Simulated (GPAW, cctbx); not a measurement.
# BaCuSnGe2: deformation density and structure factors from DFT

Question: by how much does bonding change the X-ray structure factors of BaCuSnGe2, how firmly does DFT give the change, and what does a routine refinement make of it?

The start was made by putting kin elements into a known structure type; the compound need not exist, or be stable, in this form. All numbers below are calculated.

### 1. Relax the structure

The density hangs on the geometry, so cell and atoms are relaxed first, with the symmetry held. The cutoff is set higher than for the density because stress converges slowly with plane waves.

Settings: GPAW 26.7.0, PBE, 570 eV, 5×5×5 k-points, Fermi–Dirac width 0.1 eV, BFGS to 0.03 eV/Å.

```text
cell
1.0
     4.739000000    0.000000000    0.000000000
     0.000000000    4.739000000    0.000000000
    -2.369500000   -2.369500000    5.244000000
Ba Sn Ge Cu
1 1 2 1
Direct
0.003700000 0.003700000 0.007400000
0.601000000 0.601000000 0.202000000
0.247900000 0.747900000 0.495800000
0.747900000 0.247900000 0.495800000
0.358600000 0.358600000 0.717200000
```

```console
$ OMP_NUM_THREADS=1 mpirun -n 4 gpaw python run.py > gpaw.log
```

```text
BFGS:    0      -20.245349        0.865887
BFGS:    1      -20.271020        0.760742
BFGS:    2      -20.371747        0.087863
BFGS:    3      -20.373206        0.069066
BFGS:    4      -20.373349        0.060773
BFGS:    5      -20.373579        0.032571
BFGS:    6      -20.373716        0.022664
cell  4.7491 4.7491 6.2732  112.24 112.24 90.00
volume 119.508 A^3, largest force 0.022 eV/A, largest stress 0.14 GPa
```

After 6 steps the volume has changed by +1.5 % and the energy by -0.128 eV; the largest stress left is 0.14 GPa. It took 61 s on 4 cores of Intel(R) Xeon(R) 6975P-C (Granite Rapids) (shared host), peak memory 1.2 GiB.

Relaxed structure: I4mm (no. 107), a = 4.7491 Å, b = 4.7491 Å, c = 10.5974 Å, α = 90.00°, β = 90.00°, γ = 90.00°.

| atom | mult. | x | y | z |
| --- | --- | --- | --- | --- |
| Ba1 | 2 | 1/2 | 1/2 | 0.4967 |
| Sn1 | 2 | 1/2 | 1/2 | 0.1034 |
| Ge1 | 4 | 0 | 1/2 | 0.2561 |
| Cu1 | 2 | 0 | 0 | 0.3467 |

### 2. The all-electron density

X-rays see the whole electron density, so the PAW density is rebuilt with its core regions. Subtracting spherical free atoms from the same code cancels the cores and leaves the deformation density Δρ, the part due to bonding.

Settings: PBE, 450 eV, 6×6×6 k-points, Fermi–Dirac width 0.1 eV; primitive cell of 5 atoms.

```console
$ OMP_NUM_THREADS=1 mpirun -n 4 gpaw python run.py > gpaw.log
```

```text
|iter:   1|       0s |  -22.411480 | +0.23 |       |
|iter:   2|       1s |  -20.735732 | -1.14 | -1.03 |
|iter:   3|       1s |  -20.446128 | -1.96 | -1.28 |
...
|iter:  10|       6s |  -20.269652c| -6.15 | -3.72 |
|iter:  11|       7s |  -20.269651c| -6.89 | -4.09c|
|iter:  12|       7s |  -20.269652c| -7.73c| -4.56c|
```

```text
gpts.py:43: UserWarning: Initial realspace grid (24,24,32) inconsistent with symmetries.
gpts.py:43: UserWarning: Initial realspace grid (24,24,32) inconsistent with symmetries.
gpts.py:43: UserWarning: Initial realspace grid (24,24,32) inconsistent with symmetries.
gpts.py:43: UserWarning: Initial realspace grid (24,24,32) inconsistent with symmetries.
gpts.py:70: UserWarning: Using symmetrized grid: (32,32,32).
gpts.py:70: UserWarning: Using symmetrized grid: (32,32,32).
gpts.py:70: UserWarning: Using symmetrized grid: (32,32,32).
gpts.py:70: UserWarning: Using symmetrized grid: (32,32,32).
grid (64, 64, 64)  electrons 199.000  moved by bonding 0.802 e
deformation density beyond 0.5 A of the nuclei: max 0.060, min -0.179 e/A^3
atom        x       y       z   Voronoi charge  moment
Ba1    0.9967  0.9967  0.9933      0.098       0.00
Sn2    0.6034  0.6034  0.2069      0.022       0.00
Ge3    0.2561  0.7561  0.5123     -0.074       0.00
Ge4    0.7561  0.2561  0.5123     -0.074       0.00
Cu5    0.3467  0.3467  0.6935      0.028       0.00
mean inner potential of superposed free atoms 19.314 V
total magnetic moment 0.000 muB
```

Deformation density in a plane through the shortest contact of the Ge atom at the origin, in 0.01 e/Å³ (clipped at ±99); x from -1.6 to 4.2 Å, y from 2.4 down to -2.4 Å:

```text
 -7  -2   1   1   0  -1  -1  -1  -1   0   0  -2  -2   .   .  -2
  .  -8   0   1   0  -1  -1  -1  -1   0   1   1  -1  -3  -3  -2
  . -10   1   3   2   0   0   0   0   1   2   4   4   1   0   0
 -9  -1   4   5   3   2   1   1   1   1   2   3   5   5   3   1
  1   4   6   3   1   1   2   3   3   0  -3  -4   0   2   2   1
  2   3   1  -3   .  -3   1   5   4  -4 -15   .  -9  -1   1   1
  0   0  -3   .   .   .  -1   5   4  -7   .   .   .  -4   1   1
 -1  -1  -2  -4   .  -3  -2   3   3  -3 -12   . -12   0   4   3
 -1   0   1   0  -2  -2  -1   1   2   1  -2  -3   0   5   6   3
  0   0   2   2   1   0  -1   0   0   1   1   1   3   4   2  -2
 -1   0   1   1   1   0  -1  -1  -1   0   0   1   1   0  -3   .
 -1  -1  -1   0   0   0   0  -1  -1  -1  -1  -1   0  -2  -4   .
 -2  -2  -1  -1  -1   0   1   1   1   0  -1  -1   0   0  -1  -3
```

Atoms in or within 0.15 Å of the plane: Ge (0.0, 0.0), Cu (2.6, 0.0) Å. Dots mark points within about 0.45 Å of a nucleus; large values next to them are atomic features.

Ge gains most (-0.07 e) and Ba loses most (+0.10 e), as electronegativity suggests. Such charges fall far short of formal ones, since overlapping free atoms already put density on their neighbours. Along the shortest contact from the Ge atom at the map's origin, Ge–Cu at 2.56 Å, Δρ is +0.06 e/Å³ at the midpoint: a modest build-up. At the midpoints of other shortest contacts it is +0.05 (Sn–Cu, 2.72 Å), +0.04 (Sn–Ge, 2.87 Å) and +0.01 (Ge–Ge, 3.36 Å) e/Å³. Point values carry grid noise of about 0.01 e/Å³. The run needed 12 iterations, 14 s.

### 3. From the density to structure factors

The Fourier components of Δρ, added to those of the free atoms, give the static X-ray structure factors; the Mott–Bethe relation turns them into the Fourier components V of the potential that fast electrons feel.

```text
static structure factors of the conventional cell: F in electrons, V (Mott-Bethe) in volts
   h  k  l      d  |F| table  |F| free   |F| DFT   change   |V| free  |V| DFT  change %
   0  0  2  5.2987    27.188    27.190    27.269    0.079     1.100    1.077     -2.1
   1  0  1  4.3338    13.691    13.773    13.790    0.016     0.840    0.817     -2.7
   1  1  0  3.3581   123.242   123.011   122.607   -0.404     4.106    4.194      2.1
   1  1  2  2.8365   206.712   206.932   207.132    0.200     6.736    6.705     -0.5
   1  0  3  2.8344   184.432   184.252   184.043   -0.209     5.821    5.854      0.6
   0  0  4  2.6494   119.061   119.133   118.952   -0.181     3.793    3.816      0.6
   2  0  0  2.3746   314.192   313.861   313.194   -0.667     9.098    9.170      0.8
   2  0  2  2.1669    22.370    22.555    22.703    0.147     0.571    0.560     -2.0
   2  1  1  2.0825    11.661    11.882    12.079    0.197     0.291    0.269     -7.6
   1  1  4  2.0800   119.403   118.855   118.015   -0.840     3.134    3.203      2.2
   1  0  5  1.9355   156.701   156.681   156.306   -0.375     4.053    4.080      0.7
   2  1  3  1.8202   159.275   159.065   158.528   -0.536     4.001    4.036      0.9
   2  0  4  1.7683   104.151   103.991   103.894   -0.097     2.595    2.601      0.2
   0  0  6  1.7662    65.313    65.317    65.445    0.128     1.548    1.540     -0.5
```

The largest X-ray change is -0.84 e on 114, 0.7 % of |F|. For electrons V goes as (Z − F)/g², so a change of F counts against Z − F, which is small at low angle and wherever the atoms' terms cancel: |V| of 211 moves by -7.6 % (0.29 to 0.27 V) against +1.7 % in |F|. The last three rows still change by up to 0.54 e; the table stops while the angles are still low. The tabulated Hartree–Fock atoms differ from the free DFT atoms by up to 0.55 e, so the choice of reference atom matters too.

### 4. How cheap can the run be?

Cutoff and k-mesh: one is changed at a time, to find what the result needs.

| run | ΔF 114 (e) | ΔF 200 (e) | ΔF 213 (e) | q(Ge) (e) | moved (e) | time |
| --- | --- | --- | --- | --- | --- | --- |
| 450 eV 6×6×6 | -0.840 | -0.667 | -0.536 | -0.074 | 0.802 | 14 s |
| 250 eV 6×6×6 | -0.836 | -0.671 | -0.528 | -0.074 | 0.862 | 8.9 s |
| 350 eV 6×6×6 | -0.845 | -0.676 | -0.538 | -0.073 | 0.821 | 12 s |
| 750 eV 6×6×6 | -0.841 | -0.669 | -0.535 | -0.074 | 0.803 | 28 s |
| 450 eV 2×2×2 | -0.839 | -0.662 | -0.531 | -0.098 | 0.804 | 7.7 s |
| 450 eV 3×3×3 | -0.851 | -0.645 | -0.541 | -0.065 | 0.798 | 7.5 s |

Within 0.02 e of the base on all three: 450 eV 2×2×2, 250 eV 6×6×6, 350 eV 6×6×6 and 750 eV 6×6×6. The largest error, 0.022 e, comes with 450 eV 3×3×3. Times are from shared hosts.

### 5. What a spherical-atom refinement makes of it

Routine crystallography fits spherical atoms. To see the bias, intensities are simulated from tabulated atoms plus the DFT change ΔF, so that bonding alone can misfit (7758 reflections of the full sphere, merged to the counts below, to 0.4 Å, 1.5 % proportional noise plus counting noise, assumed isotropic U as listed, Δρ smeared by the mean U) and refined with cctbx over different ranges.

```csv
range,data,R1,GooF,U Ba1 (true 0.0043),U Sn1 (true 0.0045),U Ge1 (true 0.0053),U Cu1 (true 0.0055),largest shift (Å),"Δρ max, min (e/Å³)"
all data,1192,0.0056,0.92,0.0043,0.0045,0.0053,0.0055,0.0003,"0.41, -0.44"
"low resolution, d > 0.84",156,0.0050,1.09,0.0042,0.0044,0.0052,0.0054,0.0011,"0.15, -0.19"
"high order, d < 0.75",976,0.0060,0.89,0.0043,0.0045,0.0053,0.0055,0.0002,"0.50, -0.30"
"occupancies free, d > 0.7",252,0.0049,1.03,0.0043,0.0045,0.0053,0.0054,0.0006,"0.16, -0.21"
```

With all data GooF is 0.92, so at this noise the bonding hardly shows; the top residual peak lies 0.38 Å from Cu and 2.34 Å from Sn. No U is off by more than 3 s.u. at low resolution. With Ba1 held at 1 and the scale free, the other occupancies refine to Sn1 1.001(0.003), Ge1 1.000(0.002) and Cu1 0.999(0.004), within three s.u. of full.

### 6. Answer

Bonding moves 0.80 e in the primitive cell of BaCuSnGe2 and changes the structure factors of the conventional cell in the table above by at most 0.84 e (114, 0.7 %), and among reflections above 2 % of the strongest by up to 1.7 % (211). The shortest bond, Ge–Cu, has Δρ = +0.06 e/Å³ at its midpoint. Within 0.02 e of the base on all three: 450 eV 2×2×2, 250 eV 6×6×6, 350 eV 6×6×6 and 750 eV 6×6×6. The largest error, 0.022 e, comes with 450 eV 3×3×3. With all data GooF is 0.92, so at this noise the bonding hardly shows. Limits: static density, frozen cores, no spin–orbit coupling.

[Outputs are excerpts: Python notices, other lines and further rows are left out; steps that failed or that the build refused (PBEsol, TPSS) are not shown.]

[Logs are printed without paths, hosts, clocks, repeated set-up lines and the standing remarks that a program may print on its own settings, such as how far it seeks lower states.]
